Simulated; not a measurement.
# How the conductance of HfB2/SiC/NbC changes with thickness, part 3 of 6

How fast does the current through HfB2/SiC/NbC fall with each added layer? The lower electrode is HfB2 AlB2(0001), the upper one NbC rock salt(111); the barrier is SiC wurtzite(0001) (whole bilayers). In the first transport cell, after relaxation, the nearest pair of electrode and barrier is B–Si at 2.99 Å, along the normal, too long for a bond, at the lower face and C–C at 2.39 Å, along the normal, at the upper one. A gap without bonds adds to the barrier. All share a net of side 3.15 Å, which strains the lower electrode by +0.0 %, the upper one by -1.0 % and the barrier by +1.9 %, against typed lattice constants near PBE's. The first steps treat the bulk electrodes alone.

PBE DFT, plane waves, PAW files (the session's first sound run).

So far. Step 4 (Relaxing the interfaces): The largest force component on a free atom ends at 0.012 eV/Å. At one or more of this run's solves the program warned of density in the dipole ramp over its bound, where dipole, forces and levels can be off.

**5. Transmission over a wide range of energy**

This step: PBE DFT, plane waves, PAW files; ballistic transmission by layer matching between semi-infinite leads.

System of this step: HfB2/SiC/NbC. The cell holds 46 atoms: 16 B, 7 Hf, 12 C, 4 Si and 7 Nb. Its edges and angles: a = 3.150 Å, b = 3.150 Å, c = 68.773 Å, α = 90.0°, β = 90.0°, γ = 120.0°. Regions: left electrode, 23 atoms (16 B and 7 Hf); barrier, 8 atoms (4 C and 4 Si); right electrode, 15 atoms (8 C and 7 Nb). Vacuum lies along c.

The relaxed core is set between ideal electrode layers (this cell holds 8 atomic planes between the electrodes; where that differs from the relaxed slab, whole periods were copied in or cut out without a new relaxation), which the solver continues as semi-infinite leads. A wide energy window on a coarse mesh (12×12) shows where the Fermi level lies against the barrier's bands; the projected density of states shows how far the metals' states reach in.

The input, input.yaml:

```yaml
crystal:
  lattice:
    - [3.15, 0.0, 0.0]
    - [-1.575, 2.7279800219, 0.0]
    - [0.0, 0.0, 68.7725331695]
  atoms:
    - { symbol: B, position: [0.33333333, 0.66666667, 0.1017848213] }
    - { symbol: B, position: [0.66666667, 0.33333333, 0.1017848213] }
    - { symbol: Hf, position: [0.0, 0.0, 0.1271240117] }
    - { symbol: B, position: [0.33333333, 0.66666667, 0.152463202] }
    - { symbol: B, position: [0.66666667, 0.33333333, 0.152463202] }
    - { symbol: Hf, position: [0.0, 0.0, 0.1778023924] }
    - { symbol: B, position: [0.33333333, 0.66666667, 0.2031415828] }
    - { symbol: B, position: [0.66666667, 0.33333333, 0.2031415828] }
    - { symbol: Hf, position: [0.0, 0.0, 0.2284807731] }
    - { symbol: B, position: [0.33333333, 0.66666667, 0.2538199635] }
    - { symbol: B, position: [0.66666667, 0.33333333, 0.2538199635] }
    - { symbol: Hf, position: [0.0, 0.0, 0.2791591539] }
    - { symbol: B, position: [0.33333333, 0.66666667, 0.3044983442] }
    - { symbol: B, position: [0.66666667, 0.33333333, 0.3044983442] }
    - { symbol: Hf, position: [0.0, 0.0, 0.3298375346] }
    - { symbol: B, position: [0.33333333, 0.66666667, 0.3551767249] }
    - { symbol: B, position: [0.66666667, 0.33333333, 0.3551767249] }
    - { symbol: Hf, position: [0.0, 0.0, 0.3805159153] }
    - { symbol: B, position: [0.33333333, 0.66666667, 0.4058551057] }
    - { symbol: B, position: [0.66666667, 0.33333333, 0.4058551057] }
    - { symbol: Hf, position: [0.0, 0.0, 0.431194296] }
    - { symbol: B, position: [0.33333333, 0.66666667, 0.4551882268] }
    - { symbol: B, position: [0.66666667, 0.33333333, 0.4551833111] }
    - { symbol: C, position: [0.0, 0.0, 0.4936721686] }
    - { symbol: Si, position: [0.33333333, 0.66666667, 0.4987064711] }
    - { symbol: C, position: [0.33333333, 0.66666667, 0.5277975889] }
    - { symbol: Si, position: [0.0, 0.0, 0.5359332022] }
    - { symbol: C, position: [0.0, 0.0, 0.5641234615] }
    - { symbol: Si, position: [0.33333333, 0.66666667, 0.572618956] }
    - { symbol: C, position: [0.33333333, 0.66666667, 0.6008263302] }
    - { symbol: Si, position: [0.0, 0.0, 0.6111375883] }
    - { symbol: C, position: [0.33333333, 0.66666667, 0.6355904203] }
    - { symbol: Nb, position: [0.66666667, 0.33333333, 0.6523214248] }
    - { symbol: C, position: [0.0, 0.0, 0.6712363289] }
    - { symbol: Nb, position: [0.33333333, 0.66666667, 0.6901512331] }
    - { symbol: C, position: [0.66666667, 0.33333333, 0.7090661372] }
    - { symbol: Nb, position: [0.0, 0.0, 0.7279810414] }
    - { symbol: C, position: [0.33333333, 0.66666667, 0.7468959455] }
    - { symbol: Nb, position: [0.66666667, 0.33333333, 0.7658108497] }
    - { symbol: C, position: [0.0, 0.0, 0.7847257538] }
    - { symbol: Nb, position: [0.33333333, 0.66666667, 0.803640658] }
    - { symbol: C, position: [0.66666667, 0.33333333, 0.8225555621] }
    - { symbol: Nb, position: [0.0, 0.0, 0.8414704663] }
    - { symbol: C, position: [0.33333333, 0.66666667, 0.8603853704] }
    - { symbol: Nb, position: [0.66666667, 0.33333333, 0.8793002745] }
    - { symbol: C, position: [0.0, 0.0, 0.8982151787] }
kpoints:
  mp_grid: { grid: [12, 12, 1] }
scf:
  occupations: { method: fermi_dirac, width: 0.1 }
  max_iter: 150
hamiltonian:
  xc: pbe
output:
  transmission:
    kmesh: [12, 12]
    e_range: [-2.5, 2.5]
    de: 0.1
    leads: [[9, 12], [38, 40]]
  dos: { projected: true, e_range: [-6, 5], de: 0.05 }
  write_potential: true
  write_density: true
  volumetric_format: npy
  elf: true
```

Command:

```bash
> dft run input.yaml --threads 4 --pin off --max-ram 10240MiB --backend cpu --events-out ev --progress --plain --runs-dir out
```

Numbers of over 12 decimals in the logs are rounded to 6 here.

The program printed:

```text
[...]
Crystal: 46 atoms, lattice volume = 590.972 Å³
Basis set: ecut = 420 eV, 11437 PW (Γ)
Bands: 239, of which v1, the nominal top of the filled ones, is band 193 counted from 1 (192 counted from 0)
Symmetry: 6 space group operations
[...]
k-points: 19 of 144 (time reversal used)
[...]
SCF iter   1: F=—  HF=-149983.742159 eV  |F-HF|=—  |Δ(HF+E_count)|=         —  Δρ=9.27e-3  dr2=2.70e1  ethr=1.77e-3  ⟨swp⟩=7.2  Hψ=21028  notcnv=0  defer=162
[...]
SCF iter  12: F=-149983.519500 eV  HF=-149983.519500 eV  |F-HF|=1.43e-8  |Δ(HF+E_count)|=  1.16e-10  Δρ=1.07e-6  dr2=2.23e-8  ethr=2.60e-11  ⟨swp⟩=15.9  Hψ=17055  notcnv=0
SCF 1 converged in 12 iterations: F = -149983.519500 eV  dr2 = 2.23e-8
[...]
transmission: 120 of 1178 steps passed
transmission: 236 of 1178 steps passed
[...]
transmission: 1178 of 1178 steps passed
WARN: The output density's exchange-correlation potential varies sharply where the density is thin. Do not read a vacuum level from v_tot or v_xc, or from such a field of the output density. On a cell that repeats whose density bears no net charge and no dipole along the vacuum's axis use v_es (v_loc + v_h of the components); under efield.dipole_correction with no amplitude use v_es + v_field, which holds any externa [...]
SCF converged after 12 iterations
Free energy (F): -149983.519500 eV
[...]
Internal energy: -149983.097198 eV  (E = F + TS)
E sigma→0 (E₀):  -149983.308349 eV
Entropy (-TS):   -0.422301 eV (-9.180 meV/atom)
Fermi energy:    12.539664 eV
[...]
--- Band table (eV; the first three rows and the last of 19) ---
  k-point 0: bands = [... 189 lower, 12.6498, 12.6498, 12.7030, 12.8078, 12.8078, 12.8504, 13.0130, 13.0130, ... 42 higher]
  k-point 1: bands = [... 189 lower, 12.6158, 12.7204, 12.7598, 12.9410, 12.9972, 13.0756, 13.0873, 13.1888, ... 42 higher]
  k-point 2: bands = [... 189 lower, 12.0046, 12.1724, 12.3733, 12.6140, 12.6865, 12.9938, 13.0119, 13.3328, ... 42 higher]
  k-point 18: bands = [... 189 lower, 12.6409, 12.6433, 12.9027, 12.9027, 13.3401, 13.4407, 13.4688, 13.5539, ... 42 higher]
--- Transmission ---
  basis      : 73 plane waves across, 62 finite elements along
  points     : 19, standing for a mesh of 12 x 12
  energies   : 51 from -2.500000 to 2.500000 eV about the Fermi level, 0.100000 eV apart; the leads are filled to 0.000000 eV, and channels, transmission and decay are at 0.000000 eV
  crystal 0  : Hf1B2, at the sites [9, 12], period 3.4853 Å, over 24.40 Å; its Hamiltonian steps by up to 59.8 meV: too much for a lead, lay more layers or, if its atoms are ordered, name the step of that order
    offset         : up to 0.0000 Å between an atom of the period and one for which it stands
    channels       : 3.402778e-1 a spin
    conductance    : none, the energies end too early or step too widely for 300 K: set another output.transmission.e_range or a lower de, or, where they end at an eighth of basis.ecutwfc, a higher one
    slowest decay  : 0.1029 /Å at (0.2500, 0.1667)
  crystal 1  : Nb1C1, at the sites [38, 40], period 2.6017 Å, over 18.21 Å; its Hamiltonian steps by up to 11.9 meV
[...]
channels       : 1.250000e0 a spin
[...]
slowest decay  : 0.3422 /Å at (0.3333, 0.3333)
  junction   : crystal 0 to crystal 1, 21.11 to 52.55 Å
    transmission   : 6.400717e-2 a spin
[...]
```

Elapsed: 6.1 min, on 4 threads of Intel Xeon at 2.50GHz (Skylake/Cascade Lake), shared host; peak memory 4.8 GiB.

Numbers from this step:

| Property | Result |
| --- | --- |
| free energy | -149983.5195 eV |
| Fermi energy | 12.54 eV |
| level to which the leads are filled | 0 eV from the Fermi level |
| transmission at the Fermi level (a spin, zone mean) | 0.06401 |
| channels of the lower lead | 0.3403 |
| channels of the upper lead | 1.25 |
| potential step in the lower lead | 59.8 meV |
| potential step in the upper lead | 11.9 meV |

One spin. Table of transmission, zone mean by energy, zero at the Fermi level:

```csv
energy (eV),"transmission, zone mean"
-2.50,0.101
-2.30,0.130
-2.00,0.0962
-1.90,0.110
-1.80,0.0875
-1.50,0.0577
-1.40,0.0680
-1.30,0.0486
-1.20,0.0800
-1.10,0.0502
-0.90,0.0824
-0.80,0.0801
-0.60,0.0158
-0.40,0.0243
-0.10,0.0406
0.00,0.0640
0.10,0.0359
0.40,0.0282
0.60,0.0175
0.80,0.00784
1.10,0.00352
1.30,0.00877
1.50,0.00504
1.80,0.00762
2.00,0.0119
2.30,0.00490
2.50,0.00340
```

One spin. Table of open channels, zone mean by energy, zero at the Fermi level:

```csv
energy (eV),lower lead,upper lead
-2.50,0.646,0.75
-2.40,0.729,0.583
-2.20,0.729,0.5
-2.10,0.854,0.5
-2.00,0.854,0.417
-1.80,0.812,0.292
-1.70,0.729,0.333
-1.60,0.854,0.417
-1.40,0.521,0.493
-1.30,0.604,0.514
-1.10,0.632,0.604
-1.00,0.632,0.896
-0.90,0.632,0.938
-0.70,0.465,1.05
-0.60,0.257,0.965
-0.50,0.174,1.01
-0.30,0.257,0.972
-0.20,0.340,1.21
-0.10,0.340,1.25
0.00,0.340,1.25
0.10,0.340,1.33
0.20,0.340,1.38
0.30,0.507,1.29
0.50,0.688,1.35
0.60,0.604,1.39
0.70,0.688,1.43
0.90,0.688,1.81
1.00,1.02,1.81
1.10,1.03,1.76
1.30,1.12,1.81
1.40,1.33,1.47
1.60,1.66,1.81
1.70,1.62,1.93
1.80,1.73,2.01
2.00,1.60,2.37
2.10,1.69,2.33
2.20,1.77,2.12
2.40,1.70,1.56
2.50,1.74,1.52
```

Transmission over k1 and k2. At 0.0000 eV from the Fermi level.

Ten even steps from '_' (0.000) to '@' (0.633):
```
________________________
**______..______**______
________________________
**__..____--____..__**__
________--++++--________
__________++@@++________
__________--++++--______
**__**__..____--____..__
________________________
**______**______..______
________________________
____**__**______**__**__
```
Columns: k1 (b1) from -0.5 to 0.417; rows upwards: k2 (b2) from -0.5 to 0.417.

Open channels of the lower lead over k1 and k2. At 0.0000 eV from the Fermi level.

Ten even steps from '0' (0.00) to '9' (2.00):
```
000000005005
500090005000
000000000000
509009009055
000095590000
000005550000
000009559000
555090090090
000000000000
500050009000
050050000000
005050005050
```
Columns: k1 (b1) from -0.5 to 0.417; rows upwards: k2 (b2) from -0.5 to 0.417.

Open channels of the upper lead over k1 and k2. At 0.0000 eV from the Fermi level.

Ten even steps from '_' (0.00) to '@' (3.00):
```
------****--------------
--------------------__--
****------------****----
--**----******----**----
--------********--------
--------****@@****------
----------********------
------**----******----**
**----****------------**
----__------------------
----------------****----
------**----------**----
```
Columns: k1 (b1) from -0.5 to 0.417; rows upwards: k2 (b2) from -0.5 to 0.417.

Projected DOS an atom over height of the atomic layer and energy from the Fermi level. Layers: B2 Hf B2 Hf B2 Hf B2 Hf B2 Hf B2 Hf B2 Hf B2 SiC C Si C Si C Si C Nb C Nb C Nb C Nb C Nb C Nb C Nb C; projections on atoms miss part of the total, and the computed bands can run out at the top of the range; a column is the mean of 3 neighbouring layers, the last of those left over.

Ten even steps from '_' (0.02 states/eV) to '@' (1.84 states/eV), each cell a mean:
```
..--::--........__________
..--::--::......__....::..
..--..--......--......**--
..--::--..__..++**@@++++..
..--..--..____::::==--==..
..::..::..____----++--++::
..::..::..____==--++::--::
__......______..::--::::::
__..__..______....--::::::
________....__....::..::==
::______....__........::**
..____....____........::==
::..__..............__::**
......::......::______..::
--::..::::----::______..::
::--::----::::........::--
::--::::::::--::..::..::__
::------::::::::------**..
..::::::::::::==@@@@@@**__
............::::++++++==__
................::::::::__
................::::::..__
```
Columns: height of the atomic layer (Å) from 8.74 to 61.8 (not evenly spaced); rows upwards: energy from the Fermi level (eV) from -6 to 5.

Valence density in the ca plane at fractional y = 0.667, with atoms of B and Si and C and Nb within 0.2 Å of it. It is the smooth field of the valence electrons, not physical close to the nuclei.

Ten even steps from '0' (0.0 e/Å³) to '9' (1.1 e/Å³), each cell a mean:
```
00000000000000000123323796323332498423332369
00000000000000000123323796323333498423332369
00000000000000000134332343234432344223443234
00000000000000000245532222245543222234553222
00000000000000001244542112355453211245454321
00000000000000001244442112354453211245454321
00000000000000000246532222245543222235654222
00000000000000000134432343234432243223443234
```
Columns run along c (16.0 Å, from fractional 0.00 to 0.23 of the cell), rows up along a (3.1 Å). Atoms in or near the plane, at fractional coordinates: B at (0.10, 0.33), B at (0.15, 0.33), B at (0.20, 0.33).

ELF in the ca plane at fractional y = 0.667, with atoms of B and Si and C and Nb within 0.2 Å of it. It is the smooth field of the valence electrons, not physical close to the nuclei.

Ten even steps from '0' (0.03) to '9' (0.88), each cell a mean:
```
33135653123225665202578741025543346776201245
33125653123224665202578741024543346776200245
11147774111136887312589742368874236887323688
12467676421257777511466446788984114764478889
34673027643564114521322249962574002222599625
44662026643563004521322249961474002222599515
22466566421357667511465446888884114653478889
11247875211136887312589743468974236887434689
```
Columns run along c (16.0 Å, from fractional 0.38 to 0.61 of the cell), rows up along a (3.1 Å). Atoms in or near the plane, at fractional coordinates: B at (0.41, 0.33), B at (0.46, 0.33), Si at (0.50, 0.33), C at (0.53, 0.33), Si at (0.57, 0.33), C at (0.60, 0.33).

Electrostatic potential energy in the ca plane at fractional y = 0.667, with atoms of B and Si and C and Nb within 0.2 Å of it. With pseudopotentials it is smooth inside the atoms' cores, unlike the true potential.

Values in eV, 5 rows by 16 columns, each cell a mean:
```
  5   9  12  13  14   6   7  12  -3   4  11  10  10  -1   0  10
  8  11  11   6  13   8  10  11   3   7   8  -1  10   5   5   9
-16  13  -4 -30   0 -17  11 -21   6  12  -9 -46   2  12   3 -20
-30  13 -10 -41  -7 -32  11 -38   4  13 -15 -54  -1  13  -1 -34
  5  13   7  -3  11   5  11   7   6  10   4 -15   8   8   7   5
```
Columns run along c (16.0 Å, from fractional 0.53 to 0.76 of the cell; values clipped at the 3rd and 97th percentile), rows up along a (3.1 Å). Atoms in or near the plane, at fractional coordinates: C at (0.53, 0.33), Si at (0.57, 0.33), C at (0.60, 0.33), C at (0.64, 0.33), Nb at (0.69, 0.33), C at (0.75, 0.33).

At the Fermi level the transmission is 0.064, as a zone mean for one spin on this coarse mesh. At the Fermi level the layers of this cell's barrier hold from 0.060 to 0.83 states an eV and atom: none is empty there, through tails of the electrodes' states or through bands of its own. In the worse lead the potential repeats within 60 meV, which the program flags as too much for a lead, so G carries that doubt.

(Continued in part 4 of 6.)

[Logs are printed without paths, hosts, clocks, repeated set-up lines and the standing remarks that a program may print on its own settings, such as how far it seeks lower states.]

[Hosts, paths, dates, database ids (printed as entryN), source tags and the programs' standing remarks are cut or masked in the printed files.]
